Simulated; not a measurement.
## λ, α²F and ρ(T) of BaAgPt in the AlB2 type

The plan: relax BaAgPt in the AlB2 type, check its phonons, and, if the lattice is stable, compute its Eliashberg function and ρ(T).

Method: DFT PBE, scalar-relativistic, plane waves, PAW; PAW set soft_1.

The structure was built from a prototype and need not be the compound's stable phase.

### 1. The starting structure

Symmetry: P-6m2, No. 187, hexagonal system. The conventional cell has a = 4.717 Å, b = 4.717 Å, c = 4.952 Å, α = 90.00°, β = 90.00°, γ = 120.00°. Nearest to Ba lie 6 Ag at 3.68 Å and 6 Pt at 3.68 Å. Nearest to Ag lie 3 Pt at 2.72 Å and 6 Ba at 3.68 Å. Pt has 3 Ag at 2.72 Å and 6 Ba at 3.68 Å nearest. Farther neighbours are not listed.

### 2. Relaxing cell and atoms

The structure is brought to rest under this functional.

Contents of input.yaml:

```yaml
crystal:
  lattice:
    - [4.71666, 0.0, 0.0]
    - [-2.35833, 4.08475, 0.0]
    - [0.0, 0.0, 4.95249]
  atoms:
    - { symbol: Ba, position: [0.0, 0.0, 0.0] }
    - { symbol: Ag, position: [0.33333333, 0.66666667, 0.5] }
    - { symbol: Pt, position: [0.66666667, 0.33333333, 0.5] }
kpoints:
  mp_grid: { grid: [9, 9, 6] }
hamiltonian:
  xc: pbe
  pseudopotentials: { kind: paw, paw: { folder: soft_1 } }
scf:
  occupations: { method: gaussian, width: 0.1 }
output:
  forces: true
  stress: true
  eigenvalues: true
relax:
  adjacent_minimum: "off"
  f_tol: 0.005
  max_steps: 80
  cell: { stress_tol: 0.05 }
```

Run with:

```sh
$ dft run input.yaml --threads 4 --pin off --max-ram 12288MiB --backend cpu --events-out ev --progress --plain --runs-dir out
```

Numbers of over 12 decimals in the logs are rounded to 6 here.

Log:

```text
Engine: dft, x86_64-unknown-linux-gnu
Pseudopotentials: kind: paw
Pseudopotential: Ba, paw, valence charge 10, recommended cutoff 420 eV (normal), soft_1/Ba.paw
Pseudopotential: Ag, paw, valence charge 19, recommended cutoff 420 eV (normal), soft_1/Ag.paw
Pseudopotential: Pt, paw, valence charge 18, recommended cutoff 420 eV (normal), soft_1/Pt.paw
Functional definition: PBE
  parameter kappa = 0.804
  parameter beta = 0.066725
  exchange = pbe_x(kappa = kappa, mu = beta*pi^2/3)
  correlation = pbe_c(beta = beta)
Crystal: 3 atoms, lattice volume = 95.417 Å³
Basis set: ecut = 420 eV, 1883 PW (Γ), exchange–correlation on 64×64×72 points (8 copies of the dense FFT grid, shifted against one another)
Bands: 29, of which v1, the nominal top of the filled ones, is band 24 counted from 1 (23 counted from 0)
Symmetry: 12 space group operations
Space group: P-6m2 (ITA 187), of the structure as read, at distance tolerance 4.6e-5 Å
k-points: 48 of 486 (time reversal used)
Non-local potential: Ba, projectors of the file, l = 0: 3, l = 1: 2, l = 2: 2, l = 3: 2
Non-local potential: Ag, projectors of the file, l = 0: 3, l = 1: 2, l = 2: 2, l = 3: 1
Non-local potential: Pt, projectors of the file, l = 0: 3, l = 1: 2, l = 2: 2, l = 3: 1
PAW form: soft (Blöchl's): semilocal exchange-correlation on the pseudo side does not see the compensation charge
PAW one-centre angular grid: Ba, 194 points (default); XC on 64 Gauss nodes
PAW one-centre angular grid: Ag, 590 points (default); XC on 64 Gauss nodes
PAW one-centre angular grid: Pt, 590 points (default); XC on 64 Gauss nodes
Initial density: superposition of atomic densities (chi_scale 0.1, normalization cell, long waves kept (reshape's long-wave potential 0.00 eV rms))
Initial wavefunctions: pseudopotential atomic-orbital guess
Functional: x = pbe(κ = 0.804, μ = 0.219515), c = pbe(β = 0.066725)
SCF iter   1: F=—  HF=-26072.570742 eV  |F-HF|=—  |Δ(HF+E_count)|=         —  Δρ=1.74e-1  dr2=6.64e1  ethr=3.10e-3  ⟨swp⟩=9.5  Hψ=7633  notcnv=0
preconditioner: auto → Kerker (q_TF=auto, 2.425 Å⁻¹)  [metal: Δε(μ)=0.047 eV  Ē_g=6.785 eV  σ=0.100 eV  W_gap=0.25  n_scr=20 (ndim 8)  ℏωp=20.5 eV  f_vac=0.000  D(μ)=3.49/eV (n_scr^D=22)]
SCF iter   2: F=—  HF=-26067.541749 eV  |F-HF|=—  |Δ(HF+E_count)|=    5.03e0  Δρ=7.30e-2  dr2=1.19e1  ethr=3.10e-3  ⟨swp⟩=3.1  Hψ=3106  notcnv=0  defer=34
SCF iter   3: F=—  HF=-26066.332530 eV  |F-HF|=—  |Δ(HF+E_count)|=    1.21e0  Δρ=1.93e-2  dr2=1.00e0  ethr=3.10e-3  ⟨swp⟩=3.1  Hψ=2281  notcnv=0  defer=43
SCF iter   4: F=—  HF=-26066.199944 eV  |F-HF|=—  |Δ(HF+E_count)|=   1.33e-1  Δρ=6.53e-3  dr2=1.37e-1  ethr=2.13e-3  ⟨swp⟩=2.4  Hψ=1796  notcnv=0  defer=46
SCF iter   5: F=—  HF=-26066.173559 eV  |F-HF|=—  |Δ(HF+E_count)|=   2.64e-2  Δρ=2.29e-3  dr2=5.13e-3  ethr=2.92e-4  ⟨swp⟩=2.5  Hψ=2011  notcnv=0  defer=47
SCF iter   6: F=—  HF=-26066.173646 eV  |F-HF|=—  |Δ(HF+E_count)|=   8.74e-5  Δρ=5.32e-4  dr2=5.01e-4  ethr=1.09e-5  ⟨swp⟩=2.6  Hψ=2321  notcnv=0  defer=47
SCF iter   7: F=—  HF=-26066.173659 eV  |F-HF|=—  |Δ(HF+E_count)|=   1.25e-5  Δρ=1.69e-4  dr2=5.48e-5  ethr=1.07e-6  ⟨swp⟩=2.0  Hψ=1985  notcnv=0  defer=47
SCF iter   8: F=—  HF=-26066.173702 eV  |F-HF|=—  |Δ(HF+E_count)|=   4.39e-5  Δρ=9.00e-5  dr2=1.93e-5  ethr=1.17e-7  ⟨swp⟩=2.0  Hψ=2040  notcnv=0  defer=47
SCF iter   9: F=—  HF=-26066.173701 eV  |F-HF|=—  |Δ(HF+E_count)|=   1.28e-6  Δρ=4.37e-5  dr2=7.43e-6  ethr=4.12e-8  ⟨swp⟩=2.2  Hψ=2226  notcnv=0  defer=47
SCF iter  10: F=—  HF=-26066.173700 eV  |F-HF|=—  |Δ(HF+E_count)|=   1.49e-6  Δρ=1.08e-5  dr2=1.25e-7  ethr=1.58e-8  ⟨swp⟩=2.0  Hψ=1709  notcnv=0  defer=47
SCF iter  11: F=-26066.173700 eV  HF=-26066.173700 eV  |F-HF|=2.27e-8  |Δ(HF+E_count)|=   2.58e-8  Δρ=4.27e-6  dr2=3.24e-8  ethr=2.13e-10  ⟨swp⟩=11.8  Hψ=6758  notcnv=0
SCF 1 converged in 11 iterations: F = -26066.173700 eV  dr2 = 3.24e-8
  greatest PAW one-centre occupation: 1.001 electrons in one spin orbital (limit 2), on the Ag atom at site 1 (counted from 0), in its partial waves of l = 0
relax step   1: F+E_penalty+E_count = -26066.17369971 eV  Δ(F+E_penalty+E_count) = +0.000e0 eV  max|allowed force component| = 5.551e-17 eV/Å  Δτ_max = 0.0000 Å  P = -3.995 GPa  Ω = 95.417 Å³  (11 SCF iters, dr2 threshold 1.00e-7 eV, accepted)
Crystal: 3 atoms, lattice volume = 88.278 Å³
Basis set: ecut = 420 eV, 1701 PW (Γ), exchange–correlation on 64×64×72 points (8 copies of the dense FFT grid, shifted against one another)
Initial density: handed on by an earlier stage of this run
Initial wavefunctions: those handed on with the density
iter 1 solved again at ethr=4.24e-4 eV; its pass at ethr=3.10e-3 eV (dr2=1.99e-1 eV) is discarded
SCF iter   1: F=—  HF=-26066.380276 eV  |F-HF|=—  |Δ(HF+E_count)|=         —  Δρ=1.02e-2  dr2=2.01e-1  ethr=4.24e-4  ⟨swp⟩=1.0  Hψ=7737  notcnv=0
preconditioner: auto → Kerker (q_TF=auto, 2.456 Å⁻¹)  [metal: Δε(μ)=0.045 eV  Ē_g=7.889 eV  σ=0.100 eV  W_gap=0.25  n_scr=20 (ndim 8)  ℏωp=21.3 eV  f_vac=0.001  D(μ)=1.68/eV (n_scr^D=8)]
SCF iter   2: F=—  HF=-26066.346944 eV  |F-HF|=—  |Δ(HF+E_count)|=   3.33e-2  Δρ=3.20e-3  dr2=1.37e-2  ethr=4.24e-4  ⟨swp⟩=2.0  Hψ=1815  notcnv=0
preconditioner: auto → Resta (q_TF=auto, 2.456 Å⁻¹)  ε∞=8.1  [insulator: Δε(μ)=0.111 eV  Ē_g=7.988 eV  σ=0.100 eV  W_gap=0.54  n_scr=20 (ndim 8)  ℏωp=21.3 eV  f_vac=0.001  D(μ)=1.25/eV (n_scr^D=8)  ε∞_Penn≈8.1]
SCF iter   3: F=—  HF=-26066.344510 eV  |F-HF|=—  |Δ(HF+E_count)|=   2.43e-3  Δρ=1.75e-3  dr2=5.44e-3  ethr=2.91e-5  ⟨swp⟩=1.0  Hψ=1401  notcnv=0
SCF iter   4: F=—  HF=-26066.342801 eV  |F-HF|=—  |Δ(HF+E_count)|=   1.71e-3  Δρ=3.49e-4  dr2=1.63e-4  ethr=1.16e-5  ⟨swp⟩=2.5  Hψ=2321  notcnv=0
SCF iter   5: F=—  HF=-26066.342789 eV  |F-HF|=—  |Δ(HF+E_count)|=   1.14e-5  Δρ=1.85e-4  dr2=3.17e-5  ethr=3.46e-7  ⟨swp⟩=2.2  Hψ=2213  notcnv=0
SCF iter   6: F=—  HF=-26066.342784 eV  |F-HF|=—  |Δ(HF+E_count)|=   4.62e-6  Δρ=4.81e-5  dr2=3.02e-6  ethr=6.74e-8  ⟨swp⟩=2.0  Hψ=2192  notcnv=0
SCF iter   7: F=-26066.342785 eV  HF=-26066.342785 eV  |F-HF|=3.13e-8  |Δ(HF+E_count)|=   3.49e-7  Δρ=1.41e-5  dr2=2.27e-7  ethr=6.38e-10  ⟨swp⟩=4.9  Hψ=6697  notcnv=0
SCF 2 converged in 7 iterations: F = -26066.342785 eV  dr2 = 2.27e-7
relax step   2: F+E_penalty+E_count = -26066.34278482 eV  Δ(F+E_penalty+E_count) = -1.691e-1 eV  max|allowed force component| = 1.141e-16 eV/Å  Δτ_max = 0.0000 Å  P = -1.394 GPa  Ω = 88.278 Å³  energy of the carried Pulay correction = +1.519e-3 eV  (7 SCF iters, dr2 threshold 3.00e-7 eV, accepted)
Crystal: 3 atoms, lattice volume = 84.171 Å³
Basis set: ecut = 420 eV, 1653 PW (Γ), exchange–correlation on 64×64×72 points (8 copies of the dense FFT grid, shifted against one another)
iter 1 solved again at ethr=1.37e-4 eV; its pass at ethr=3.10e-3 eV (dr2=6.44e-2 eV) is discarded
SCF iter   1: F=—  HF=-26066.414002 eV  |F-HF|=—  |Δ(HF+E_count)|=         —  Δρ=6.01e-3  dr2=6.29e-2  ethr=1.37e-4  ⟨swp⟩=1.0  Hψ=7675  notcnv=0
preconditioner: auto → Kerker (q_TF=auto, 2.476 Å⁻¹)  [metal: Δε(μ)=0.093 eV  Ē_g=8.106 eV  σ=0.100 eV  W_gap=0.49  n_scr=20 (ndim 8)  ℏωp=21.8 eV  f_vac=0.000  D(μ)=1.37/eV (n_scr^D=8)]
SCF iter   2: F=—  HF=-26066.403505 eV  |F-HF|=—  |Δ(HF+E_count)|=   1.05e-2  Δρ=2.12e-3  dr2=5.62e-3  ethr=1.34e-4  ⟨swp⟩=2.0  Hψ=1644  notcnv=0
preconditioner: auto → Resta (q_TF=auto, 2.476 Å⁻¹)  ε∞=8.1  [insulator: Δε(μ)=0.098 eV  Ē_g=8.156 eV  σ=0.100 eV  W_gap=0.51  n_scr=20 (ndim 8)  ℏωp=21.8 eV  f_vac=0.000  D(μ)=1.29/eV (n_scr^D=8)  ε∞_Penn≈8.1]
SCF iter   3: F=—  HF=-26066.402457 eV  |F-HF|=—  |Δ(HF+E_count)|=   1.05e-3  Δρ=1.20e-3  dr2=1.99e-3  ethr=1.19e-5  ⟨swp⟩=1.2  Hψ=1413  notcnv=0
SCF iter   4: F=—  HF=-26066.401955 eV  |F-HF|=—  |Δ(HF+E_count)|=   5.02e-4  Δρ=4.59e-4  dr2=2.16e-4  ethr=4.22e-6  ⟨swp⟩=2.0  Hψ=2375  notcnv=0
SCF iter   5: F=—  HF=-26066.401937 eV  |F-HF|=—  |Δ(HF+E_count)|=   1.82e-5  Δρ=1.73e-4  dr2=2.56e-5  ethr=4.60e-7  ⟨swp⟩=2.0  Hψ=2416  notcnv=0
SCF iter   6: F=—  HF=-26066.401937 eV  |F-HF|=—  |Δ(HF+E_count)|=   3.41e-7  Δρ=4.01e-5  dr2=2.24e-6  ethr=5.44e-8  ⟨swp⟩=2.4  Hψ=2174  notcnv=0
SCF iter   7: F=-26066.401937 eV  HF=-26066.401937 eV  |F-HF|=2.45e-8  |Δ(HF+E_count)|=   1.82e-7  Δρ=7.66e-6  dr2=8.50e-8  ethr=6.38e-10  ⟨swp⟩=7.5  Hψ=6258  notcnv=0
SCF 3 converged in 7 iterations: F = -26066.401937 eV  dr2 = 8.50e-8
relax step   3: F+E_penalty+E_count = -26066.40193732 eV  Δ(F+E_penalty+E_count) = -5.915e-2 eV  max|allowed force component| = 6.476e-17 eV/Å  Δτ_max = 0.0000 Å  P = +0.177 GPa  Ω = 84.171 Å³  energy of the carried Pulay correction = +2.395e-3 eV  (7 SCF iters, dr2 threshold 3.00e-7 eV, accepted)
[...]
relax step   4: F+E_penalty+E_count = -26066.40889124 eV  Δ(F+E_penalty+E_count) = -6.954e-3 eV  max|allowed force component| = 9.869e-17 eV/Å  Δτ_max = 0.0000 Å  P = +0.067 GPa  Ω = 83.555 Å³  energy of the carried Pulay correction = +2.492e-3 eV  (7 SCF iters, dr2 threshold 3.00e-7 eV, accepted)
[...]
relax step   5: F+E_penalty+E_count = -26066.40889982 eV  Δ(F+E_penalty+E_count) = -8.579e-6 eV  max|allowed force component| = 9.252e-17 eV/Å  Δτ_max = 0.0000 Å  P = -0.004 GPa  Ω = 83.712 Å³  energy of the carried Pulay correction = +2.457e-3 eV  (6 SCF iters, dr2 threshold 2.44e-8 eV, accepted)
Basis set: ecut = 420 eV, 1617 PW (Γ), exchange–correlation on 64×64×60 points (8 copies of the dense FFT grid, shifted against one another)
Initial wavefunctions: pseudopotential atomic-orbital guess (no wavefunctions were taken with the density)
iter 1 solved again at ethr=1.67e-6 eV; its pass at ethr=3.10e-3 eV (dr2=7.84e-4 eV) is discarded
SCF iter   1: F=—  HF=-26066.406806 eV  |F-HF|=—  |Δ(HF+E_count)|=         —  Δρ=2.15e-4  dr2=5.93e-6  ethr=1.67e-6  ⟨swp⟩=3.2  Hψ=10029  notcnv=0
preconditioner: auto → Kerker (q_TF=auto, 2.478 Å⁻¹)  [metal: Δε(μ)=0.092 eV  Ē_g=8.188 eV  σ=0.100 eV  W_gap=0.46  n_scr=20 (ndim 8)  ℏωp=21.9 eV  f_vac=0.000  D(μ)=1.29/eV (n_scr^D=8)]
SCF iter   2: F=—  HF=-26066.406807 eV  |F-HF|=—  |Δ(HF+E_count)|=   1.63e-6  Δρ=1.10e-4  dr2=1.76e-6  ethr=1.26e-8  ⟨swp⟩=2.0  Hψ=2415  notcnv=0
SCF iter   3: F=—  HF=-26066.406835 eV  |F-HF|=—  |Δ(HF+E_count)|=   2.80e-5  Δρ=3.23e-5  dr2=1.24e-7  ethr=3.75e-9  ⟨swp⟩=2.3  Hψ=2144  notcnv=0
SCF iter   4: F=—  HF=-26066.406836 eV  |F-HF|=—  |Δ(HF+E_count)|=   3.66e-7  Δρ=2.73e-6  dr2=3.46e-9  ethr=2.64e-10  ⟨swp⟩=2.0  Hψ=2524  notcnv=0
SCF iter   5: F=—  HF=-26066.406836 eV  |F-HF|=—  |Δ(HF+E_count)|=   3.12e-9  Δρ=1.14e-6  dr2=1.54e-9  ethr=7.37e-12  ⟨swp⟩=2.0  Hψ=2469  notcnv=0
SCF iter   6: F=—  HF=-26066.406836 eV  |F-HF|=—  |Δ(HF+E_count)|=  1.86e-10  Δρ=3.16e-7  dr2=2.04e-10  ethr=3.28e-12  ⟨swp⟩=2.0  Hψ=1654  notcnv=0
SCF iter   7: F=—  HF=-26066.406836 eV  |F-HF|=—  |Δ(HF+E_count)|=  3.64e-12  Δρ=1.33e-7  dr2=4.30e-11  ethr=1.00e-12  ⟨swp⟩=6.4  Hψ=6344  notcnv=0
SCF iter   8: F=-26066.406836 eV  HF=-26066.406836 eV  |F-HF|=7.28e-12  |Δ(HF+E_count)|=  7.28e-12  Δρ=3.57e-8  dr2=2.17e-12  ethr=1.00e-12  ⟨swp⟩=5.1  Hψ=5477  notcnv=0
SCF 6 converged in 8 iterations: F = -26066.406836 eV  dr2 = 2.17e-12
relax step   6: F+E_penalty+E_count = -26066.40683572 eV  Δ(F+E_penalty+E_count) = +2.064e-3 eV  max|allowed force component| = 8.943e-17 eV/Å  Δτ_max = 0.0000 Å  P = -0.007 GPa  Ω = 83.712 Å³  stress off target by 2.52e-2 GPa  SCF on the basis re-selected at this cell (its energy is not comparable with the rows above)  (8 SCF iters)
basis re-selected at this cell: Δ(F+E_penalty+E_count) = +2.064e-3 eV, ΔP = -0.002 GPa vs the last step (what re-selecting the basis moved, of the pressure what is left beyond the Pulay correction that the steps carried, after the strain that the cell walked since its last selection, with what the two solves' SCF thresholds leave and, on support functions, any second-order correction that the steps lacked; it is no measure of the basis error at this ecutwfc). The dense FFT grid was sized anew with the basis: this SCF ran on 32×32×30 points, the steps before it on 32×32×36, so part of this shift can come from that change (see relax.cell in the input reference). [rest of the remark cut]
SCF converged after 8 iterations
Free energy (F): -26066.406836 eV
Harris-Foulkes:  -26066.406836 eV  (|F-HF|=7.28e-12)
Internal energy: -26066.400395 eV  (E = F + TS)
E sigma→0 (E₀):  -26066.403615 eV
Entropy (-TS):   -0.006441 eV (-2.147 meV/atom)
Fermi energy:    11.571798 eV
--- Per-component energies (eV) ---
  E_band       = -675.268329
  E_kinetic    = 1227.485180
  E_local      = -6042.804298  (includes V_loc(G=0)·N_el)
  E_nonlocal   = 329.479752
  E_hartree    = 2637.219139
  E_xc         = -589.248613
  E_vxc        = -600.119875  (∫ρ·V_xc dr)
  E_paw        = -18636.351356  (= ΣΔE_a)
  E_vpaw       = -863.748749  (= ΣTr[D̂ρ^β])
  E_aug_tail   = 0.001419  (compensation charges beyond the density's cutoff)
  E_ewald      = -4992.181617
  E_smearing   = -0.006441  (= −TS)
  E_closure    = 0.000000  (closes the sum)
  Σ components = -26066.406836   (vs F -26066.406836, Δ=0.00e0)
--- Forces (eV/Å), atoms counted from 1 ---
  atom   1  Ba     0.00000000    -0.00000000     0.00000000
  atom   2  Ag    -0.00000000     0.00000000    -0.00000000
  atom   3  Pt     0.00000000    -0.00000000     0.00000000
  max |Σ_I F_I| component: 9.25e-18 eV/Å
--- Stress (GPa, compression-positive) ---
        0.002550       0.000000       0.000000
        0.000000       0.002550      -0.000000
        0.000000      -0.000000      -0.025189
  P = ⅓ Tr σ = -0.0067 GPa (-0.067 kbar)
--- Band table (eV; the first three rows and the last of 48) ---
  k-point 0: bands = [... 20 lower, 9.4645, 9.8870, 9.8870, 13.4857, 13.4857, 13.9255, 15.3153, 16.4246, ... 1 higher]
  k-point 1: bands = [... 20 lower, 9.5899, 9.9110, 9.9110, 13.3286, 13.8080, 13.8080, 15.2022, 16.4924, ... 1 higher]
  k-point 2: bands = [... 20 lower, 9.8808, 9.9067, 9.9067, 11.6726, 14.6750, 14.6750, 16.0535, 16.0535, ... 1 higher]
  k-point 47: bands = [... 20 lower, 10.0404, 10.2394, 10.5979, 10.7682, 13.0217, 13.0740, 13.6241, 16.9583, ... 1 higher]
--- Relaxed structure (5 steps of the walk, 5 accepted, 1 SCFs on fresh bases) ---
  F+E_penalty+E_count = -26066.40683572 eV   max|allowed force component| = 8.943e-17 eV/Å   (the final SCF, on the basis selected at the relaxed cell)
  cell:  # Å, volume = 83.7115 Å³
    - [4.700306, 0.0, 0.0]
    - [-2.350153, 4.070584, 0.0]
    - [0.0, 0.0, 4.375244]
  atoms:
    - { symbol: Ba, position: [0, 0, 0.0] }
    - { symbol: Ag, position: [0.333333, 0.666667, 0.5] }
    - { symbol: Pt, position: [0.666667, 0.333333, 0.5] }
```

Wall time 20 s (4 threads of Intel Xeon Platinum 8488C (Sapphire Rapids), shared host); peak memory 0.59 GiB.

Relaxation path:

| step | energy less that of the first step (eV) | largest force component (eV/Å) | pressure (GPa) | volume (Å³) |
| --- | --- | --- | --- | --- |
| 1 | 0.0000 | 0.0000 | -4.00 | 95.42 |
| 2 | -0.1691 | 0.0000 | -1.39 | 88.28 |
| 3 | -0.2282 | 0.0000 | 0.18 | 84.17 |
| 4 | -0.2352 | 0.0000 | 0.07 | 83.55 |
| 5 | -0.2352 | 0.0000 | 0.00 | 83.71 |
| 6* | -0.2331 | 0.0000 | -0.01 | 83.71 |

Relaxation steps marked * repeat the geometry before them on a plane-wave basis chosen anew for their cell, so energy and pressure can jump there.

Forces are held to the 12 operations that the run works with; a distortion that breaks them can't arise in this run.

| conventional cell, symmetrised | before | after | change |
| --- | --- | --- | --- |
| a (Å) | 4.717 | 4.700 | -0.3 % |
| b (Å) | 4.717 | 4.700 | -0.3 % |
| c (Å) | 4.952 | 4.375 | -11.7 % |
| volume (Å³/atom) | 31.81 | 27.90 | -12.3 % |

Final coordinates:

```cif
data_structure
_symmetry_space_group_name_H-M 'P 1'
_symmetry_Int_Tables_number 1
_cell_length_a 4.7003
_cell_length_b 4.7003
_cell_length_c 4.3752
_cell_angle_alpha 90.000
_cell_angle_beta 90.000
_cell_angle_gamma 120.000
_cell_volume 83.71
loop_
_atom_site_label
_atom_site_type_symbol
_atom_site_fract_x
_atom_site_fract_y
_atom_site_fract_z
_atom_site_occupancy
Ba1 Ba 0.00000 0.00000 0.00000 1
Ag2 Ag 0.33333 0.66667 0.50000 1
Pt3 Pt 0.66667 0.33333 0.50000 1
```

Numbers from this step:

| Quantity | Value |
| --- | --- |
| pressure | -0.006697 GPa |
| volume per atom | 27.90 Å³/atom |
| metallic on mesh | yes |
| gap on the k-mesh | 0 eV |

The largest force is now zero by symmetry and the largest stress component 0.025 GPa.

### 3. Relaxation

The cell moved far, so the relaxation is started again from the new cell to confirm it.

input.yaml, the sections that differ from step 2:

```yaml
crystal:
  lattice:
    - [4.7003055853, 0.0, 0.0]
    - [-2.3501527927, 4.0705840425, 0.0]
    - [0.0, 0.0, 4.3752444218]
  atoms:
    - { symbol: Ba, position: [0.0, 0.0, 0.0] }
    - { symbol: Ag, position: [0.3333333333, 0.6666666667, 0.5] }
    - { symbol: Pt, position: [0.6666666667, 0.3333333333, 0.5] }
kpoints:
  mp_grid: { grid: [9, 9, 8] }
# hamiltonian, scf, output, relax: as in step 2
```

Log:

```text
[the first part of the log is left out]
  E_vxc        = -600.089822  (∫ρ·V_xc dr)
  E_paw        = -18636.303481  (= ΣΔE_a)
  E_vpaw       = -863.670256  (= ΣTr[D̂ρ^β])
  E_aug_tail   = 0.001428  (compensation charges beyond the density's cutoff)
  E_ewald      = -4980.331972
  E_smearing   = -0.006508  (= −TS)
  E_closure    = -0.000000  (closes the sum)
  Σ components = -26066.405799   (vs F -26066.405799, Δ=0.00e0)
[...]
--- Stress (GPa, compression-positive) ---
       -0.024026      -0.000000       0.000000
       -0.000000      -0.024026       0.000000
        0.000000       0.000000      -0.024272
  P = ⅓ Tr σ = -0.0241 GPa (-0.241 kbar)
--- Band table (eV; the first three rows and the last of 60) ---
[...]
--- Relaxed structure (3 steps of the walk, 3 accepted, 1 SCFs on fresh bases) ---
[...]
cell:  # Å, volume = 83.9378 Å³
    - [4.691111, 2.881108239711949e-11, 0.0]
    - [-2.345556, 4.062622, 0.0]
    - [0.0, 0.0, 4.404287]
  atoms:
    - { symbol: Ba, position: [0, 0, 0.0] }
    - { symbol: Ag, position: [0.333333, 0.666667, 0.500000] }
    - { symbol: Pt, position: [0.666667, 0.333333, 0.500000] }
```

Wall time 14 s (4 threads); peak memory 0.58 GiB.

The steps of the relaxation:

| step | energy less that of the first step (eV) | largest force component (eV/Å) | pressure (GPa) | volume (Å³) |
| --- | --- | --- | --- | --- |
| 1 | 0.0000 | 0.0000 | -0.02 | 83.71 |
| 2 | -0.0005 | 0.0000 | 0.05 | 83.77 |
| 3 | -0.0005 | 0.0000 | -0.02 | 83.94 |
| 4 | -0.0006 | 0.0000 | -0.02 | 83.94 |

The log counts 1 steps on a newly chosen plane-wave basis, not all of them marked here; energy and pressure can jump at such steps.

| conventional cell, symmetrised | before | after | change |
| --- | --- | --- | --- |
| a (Å) | 4.700 | 4.691 | -0.2 % |
| b (Å) | 4.700 | 4.691 | -0.2 % |
| c (Å) | 4.375 | 4.404 | +0.7 % |
| volume (Å³/atom) | 27.90 | 27.98 | +0.3 % |

Final coordinates:

```cif
data_structure
_symmetry_space_group_name_H-M 'P 1'
_symmetry_Int_Tables_number 1
_cell_length_a 4.6911
_cell_length_b 4.6911
_cell_length_c 4.4043
_cell_angle_alpha 90.000
_cell_angle_beta 90.000
_cell_angle_gamma 120.000
_cell_volume 83.94
loop_
_atom_site_label
_atom_site_type_symbol
_atom_site_fract_x
_atom_site_fract_y
_atom_site_fract_z
_atom_site_occupancy
Ba1 Ba 0.00000 0.00000 0.00000 1
Ag2 Ag 0.33333 0.66667 0.50000 1
Pt3 Pt 0.66667 0.33333 0.50000 1
```

Numbers from this step:

* pressure: -0.02411 GPa
* volume per atom: 27.98 Å³/atom

The largest force is now zero by symmetry and the largest stress component 0.024 GPa.

(Part 1 of 4 ends here.)

[Logs are printed without paths, hosts, clocks, repeated set-up lines and the standing remarks that a program may print on its own settings, such as how far it seeks lower states.]

[Hosts, paths, dates, database ids (printed as entryN), source tags and the programs' standing remarks are cut or masked in the printed files.]
